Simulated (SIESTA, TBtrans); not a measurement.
# Green-function transport: 1,3-benzenedithiolate between adatoms on two Au(111) faces, 3 x 3 cell

A study of how the conductance of 1,3-benzenedithiolate between adatoms on two Au(111) faces, 3 x 3 cell changes with the level of theory. The current runs along the third cell vector; the first and last atoms are layers of the leads.

Program: SIESTA 5.4.2 and TBtrans 5.4.2. Level of theory: PBE, numerical atomic orbitals (DZP), PseudoDojo norm-conserving files converted to PSML; other levels are named step by step, in the first sound run; inputs show where later runs differ. Results are calculated unless marked as measured.

**1. The structure**

The cell holds 86 atoms: 74 Au, 2 S, 4 H and 6 C. Its edges and angles: a = 8.846 Å, b = 8.846 Å, c = 28.466 Å, α = 90.0°, β = 90.0°, γ = 60.0°. Regions: left electrode layer, 27 atoms (27 Au); scattering region, 32 atoms (20 Au, 2 S, 4 H and 6 C); right electrode layer, 27 atoms (27 Au). The structure's axis is c.

Coordinates:

```xyz
86
Lattice="8.8459 0.0000 0.0000 4.4230 7.6608 0.0000 0.0000 0.0000 28.4658" Properties=species:S:1:pos:R:3 pbc="T T T"
Au    0.0000    0.0000    1.2038
Au    1.4743    2.5536    1.2038
Au    2.9486    5.1072    1.2038
Au    2.9486    0.0000    1.2038
Au    4.4230    2.5536    1.2038
Au    5.8973    5.1072    1.2038
Au    5.8973    0.0000    1.2038
Au    7.3716    2.5536    1.2038
Au    8.8459    5.1072    1.2038
Au    1.4743    0.8512    3.6113
Au    2.9486    3.4048    3.6113
Au    4.4230    5.9584    3.6113
Au    4.4230    0.8512    3.6113
Au    5.8973    3.4048    3.6113
Au    7.3716    5.9584    3.6113
Au    7.3716    0.8512    3.6113
Au    8.8459    3.4048    3.6113
Au   10.3202    5.9584    3.6113
Au    2.9486    1.7024    6.0189
Au    4.4230    4.2560    6.0189
Au    5.8973    6.8096    6.0189
Au    5.8973    1.7024    6.0189
Au    7.3716    4.2560    6.0189
Au    8.8459    6.8096    6.0189
Au    8.8459    1.7024    6.0189
Au   10.3202    4.2560    6.0189
Au   11.7945    6.8096    6.0189
Au    4.4230    2.5536    8.1857
S     5.2114    4.5865    9.0620
H     7.6601    5.9998    9.6819
C     5.9755    5.0124   10.6123
C     7.1821    5.7167   10.6172
H     4.4202    4.1393   11.8254
C     5.3700    4.6676   11.8254
C     7.7853    6.0677   11.8254
H     8.7230    6.6177   11.8254
C     7.1821    5.7167   13.0336
C     5.9755    5.0125   13.0384
H     7.6600    5.9998   13.9689
S     5.2114    4.5865   14.5887
Au    4.4230    2.5536   15.4651
Au    1.4743    0.8512   17.6319
Au    2.9486    3.4048   17.6319
Au    4.4230    5.9584   17.6319
Au    4.4230    0.8512   17.6319
Au    5.8973    3.4048   17.6319
Au    7.3716    5.9584   17.6319
Au    7.3716    0.8512   17.6319
Au    8.8459    3.4048   17.6319
Au   10.3202    5.9584   17.6319
Au    2.9486    1.7024   20.0394
Au    4.4230    4.2560   20.0394
Au    5.8973    6.8096   20.0394
Au    5.8973    1.7024   20.0394
Au    7.3716    4.2560   20.0394
Au    8.8459    6.8096   20.0394
Au    8.8459    1.7024   20.0394
Au   10.3202    4.2560   20.0394
Au   11.7945    6.8096   20.0394
Au    0.0000    0.0000   22.4470
Au    1.4743    2.5536   22.4470
Au    2.9486    5.1072   22.4470
Au    2.9486    0.0000   22.4470
Au    4.4230    2.5536   22.4470
Au    5.8973    5.1072   22.4470
Au    5.8973    0.0000   22.4470
Au    7.3716    2.5536   22.4470
Au    8.8459    5.1072   22.4470
Au    1.4743    0.8512   24.8545
Au    2.9486    3.4048   24.8545
Au    4.4230    5.9584   24.8545
Au    4.4230    0.8512   24.8545
Au    5.8973    3.4048   24.8545
Au    7.3716    5.9584   24.8545
Au    7.3716    0.8512   24.8545
Au    8.8459    3.4048   24.8545
Au   10.3202    5.9584   24.8545
Au    2.9486    1.7024   27.2621
Au    4.4230    4.2560   27.2621
Au    5.8973    6.8096   27.2621
Au    5.8973    1.7024   27.2621
Au    7.3716    4.2560   27.2621
Au    8.8459    6.8096   27.2621
Au    8.8459    1.7024   27.2621
Au   10.3202    4.2560   27.2621
Au   11.7945    6.8096   27.2621
```

**2. The electrode**

The half-infinite leads enter through self-energies, which come from the Hamiltonian of one bulk principal layer. This run also gives the lead's Fermi level, to which the junction is matched.

ELEC.fdf

```
SystemLabel ELEC
NumberOfAtoms 27
NumberOfSpecies 4
%block ChemicalSpeciesLabel
  1 79 Au
  2 16 S
  3 1 H
  4 6 C
%endblock ChemicalSpeciesLabel
LatticeConstant 1.0 Ang
%block LatticeVectors
  8.845906 0.000000 0.000000
  4.422953 7.660779 0.000000
  0.000000 0.000000 7.222652
%endblock LatticeVectors
AtomicCoordinatesFormat Ang
%block AtomicCoordinatesAndAtomicSpecies
  0.000000 0.000000 1.203775 1
  1.474318 2.553593 1.203775 1
  2.948635 5.107186 1.203775 1
  2.948635 0.000000 1.203775 1
  4.422953 2.553593 1.203775 1
  5.897271 5.107186 1.203775 1
  5.897271 0.000000 1.203775 1
  7.371588 2.553593 1.203775 1
  8.845906 5.107186 1.203775 1
  1.474318 0.851198 3.611326 1
  2.948635 3.404791 3.611326 1
  4.422953 5.958384 3.611326 1
  4.422953 0.851198 3.611326 1
  5.897271 3.404791 3.611326 1
  7.371588 5.958384 3.611326 1
  7.371588 0.851198 3.611326 1
  8.845906 3.404791 3.611326 1
  10.320223 5.958384 3.611326 1
  2.948635 1.702395 6.018877 1
  4.422953 4.255988 6.018877 1
  5.897271 6.809581 6.018877 1
  5.897271 1.702395 6.018877 1
  7.371588 4.255988 6.018877 1
  8.845906 6.809581 6.018877 1
  8.845906 1.702395 6.018877 1
  10.320223 4.255988 6.018877 1
  11.794541 6.809581 6.018877 1
%endblock AtomicCoordinatesAndAtomicSpecies
XC.Functional GGA
XC.Authors PBE
PAO.BasisSize DZP
PAO.EnergyShift 0.01 Ry
PAO.SplitNorm 0.15
Mesh.Cutoff 300 Ry
ElectronicTemperature 300 K
Spin non-polarized
MaxSCFIterations 200
SCF.MustConverge true
SCF.DM.Tolerance 0.0001
SCF.H.Tolerance 0.001 eV
SCF.Mixer.Method Pulay
SCF.Mixer.Weight 0.05
SCF.Mixer.History 10
WriteMullikenPop 1
%block kgrid.MonkhorstPack
  4 0 0 0.0
  0 4 0 0.0
  0 0 14 0.0
%endblock kgrid.MonkhorstPack
Diag.ParallelOverK true
TS.HS.Save true
TS.DE.Save true
```

Run with:

```bash
$ OMP_NUM_THREADS=1 mpirun -n 4 siesta ELEC.fdf > dzp.lead.out
```

What it wrote:

```text
[set-up: chosen lines alone; mixer, timer, moment and ruler lines and repeats of a warning are left out throughout]
                           *  WELCOME TO SIESTA  *
reinit: Reading from file ELEC.fdf
reinit: System Label: ELEC
Semicore shell(s) with  8 electrons included in the valence for Au
%block PAO.Basis                 # Define Basis set
# WARNING: This information might be incomplete!
Au                    5                    # Species label, number of l-shells
 n=5   0   1                         # n, l, Nzeta
   2.437
   1.000
 n=6   0   2                         # n, l, Nzeta
   6.130      4.444
   1.000      1.000
 n=5   1   1                         # n, l, Nzeta
   2.867
   1.000
 n=6   1   1                         # n, l, Nzeta
   6.130
   1.000
 n=5   2   2                         # n, l, Nzeta
   4.668      3.122
   1.000      1.000
S                     2                    # Species label, number of l-shells
 n=3   0   2                         # n, l, Nzeta
   4.449      3.085
   1.000      1.000
 n=3   1   2 P   1                   # n, l, Nzeta, Polarization, NzetaPol
   5.501      3.851
   1.000      1.000
H                     1                    # Species label, number of l-shells
 n=1   0   2 P   1                   # n, l, Nzeta, Polarization, NzetaPol
   5.233      3.529
   1.000      1.000
C                     2                    # Species label, number of l-shells
 n=2   0   2                         # n, l, Nzeta
   4.484      3.048
   1.000      1.000
 n=2   1   2 P   1                   # n, l, Nzeta, Polarization, NzetaPol
   5.436      3.692
   1.000      1.000
%endblock PAO.Basis
siesta: System type = bulk
initatomlists: Number of atoms, orbitals, and projectors:     27   513   675
redata: Spin configuration                          = none
redata: Mesh Cutoff                                 =   300.0000 Ry
redata: Max. number of SCF Iter                     =      200
Total number of electrons:   513.000000
siesta: k-grid: Number of k-points = 124
Attempting to read DM from file... Failed...
InitMesh: MESH = 80 x 80 x 80 = 512000
InitMesh: Mesh cutoff (required, used) =   300.000   301.395 Ry
[...]
iscf     Eharris(eV)        E_KS(eV)     FreeEng(eV)     dDmax    Ef(eV) dHmax(eV)
   scf:    1  -108627.005085  -108759.407909  -108759.448964  1.796324  0.653290 11.994354
   scf:    2  -108798.777836  -108779.452378  -108779.488144  0.102115  0.378191 10.612743
   scf:    3  -108880.735139  -108849.945371  -108849.964465  0.660068 -1.448376  0.142286
   scf:    4  -108849.634711  -108849.823436  -108849.842462  0.023311 -1.532359  0.323848
   scf:    5  -108850.010333  -108849.955960  -108849.975327  0.023031 -1.576852  0.017772
   scf:    6  -108849.952146  -108849.954260  -108849.973635  0.001947 -1.564589  0.047842
   scf:    7  -108849.957882  -108849.956253  -108849.975537  0.001714 -1.565677  0.022636
   scf:    8  -108849.956871  -108849.956821  -108849.976017  0.002045 -1.568206  0.010495
mix: Pulay -- inversion failed, > SVD [rank/size] 3 / 7
   scf:    9  -108849.956893  -108849.956868  -108849.976076  0.000442 -1.566187  0.001778
   scf:   10  -108849.956864  -108849.956866  -108849.976079  0.000090 -1.566223  0.000473
SCF Convergence by DM+H criterion
max |DM_out - DM_in|         :     0.0000899296
max |H_out - H_in|      (eV) :     0.0004730189
SCF cycle converged after 10 iterations
[...]
siesta: E_KS(eV) =          -108849.9569
[...]
Max    0.017453    constrained
[...]
siesta: Final energy (eV):
siesta:  Band Struct. =  -16898.982549
siesta:       Kinetic =   31191.780470
siesta:       Hartree =   19979.681488
siesta:         Edftu =       0.000000
siesta:       Eso     =       0.000000
siesta:    Ext. field =       0.000000
siesta:         Exch. =  -18010.371969
siesta:         Corr. =   -1113.691169
siesta:     Bulk bias =       0.000000
siesta:   Exch.-corr. =  -19124.063138
siesta:  Ion-electron =  -74327.798215
siesta:       Ion-ion =  -66569.557471
siesta:       Ekinion =       0.000000
siesta: D3 dispersion =       0.000000
siesta:         Total = -108849.956866
siesta:         Fermi =      -1.566223
[...]
WARNING: BASIS_ENTHALPY and BASIS_HARRIS_ENTHALPY files are deprecated. They will be removed in future releases.
[...]
Mulliken Atomic Populations:
Atom #   charge [q] valence [e]  Species
     1    -0.000243   19.000243  Au
     2     0.000006   18.999994  Au
     3     0.000006   18.999994  Au
     4     0.000006   18.999994  Au
     5     0.000020   18.999980  Au
     6     0.000006   18.999994  Au
     7     0.000006   18.999994  Au
     8     0.000006   18.999994  Au
     9    -0.000070   19.000070  Au
    10     0.000094   18.999906  Au
    11     0.000011   18.999989  Au
    12     0.000094   18.999906  Au
    13     0.000011   18.999989  Au
    14     0.000011   18.999989  Au
    15     0.000065   18.999935  Au
    16     0.000094   18.999906  Au
    17     0.000065   18.999935  Au
    18     0.000065   18.999935  Au
    19    -0.000007   19.000007  Au
    20    -0.000007   19.000007  Au
    21    -0.000100   19.000100  Au
    22    -0.000007   19.000007  Au
    23     0.000023   18.999977  Au
    24     0.000023   18.999977  Au
    25    -0.000100   19.000100  Au
    26     0.000022   18.999978  Au
    27    -0.000100   19.000100  Au
--------------------
 Total     0.000000
[...]
Job completed
Job completed
```

It took 3 min on 4 MPI ranks of Arm Neoverse V1, shared host; peak memory 1.1 GiB.

This step gave:

```
free energy                                    : -108849.9761 eV
Fermi energy                                   : -1.566 eV
orbitals                                       : 513
largest coupling past the next principal layer : 0 eV
```

SIESTA lists orbital radii in bohr. The longest on the lead's atoms, 6.13 bohr, is 3.24 Å, so two such orbitals overlap up to 6.49 Å; the nearest atoms of layers two apart are 9.78 Å apart. The projectors of the pseudopotentials let the Hamiltonian reach a little farther than the overlap.

The open system couples each principal layer to its neighbours alone. The stored Hamiltonian has no element past the next layer.

[end of part 1 of 3]

[Logs are printed without paths, hosts, clocks, repeated set-up lines and the standing remarks that a program may print on its own settings, such as how far it seeks lower states.]

[Hosts, paths, dates, database ids (printed as entryN), source tags and the programs' standing remarks are cut or masked in the printed files.]

[The hand estimate by Mott's formula is printed only where it lies within 25 % of the full integral.]
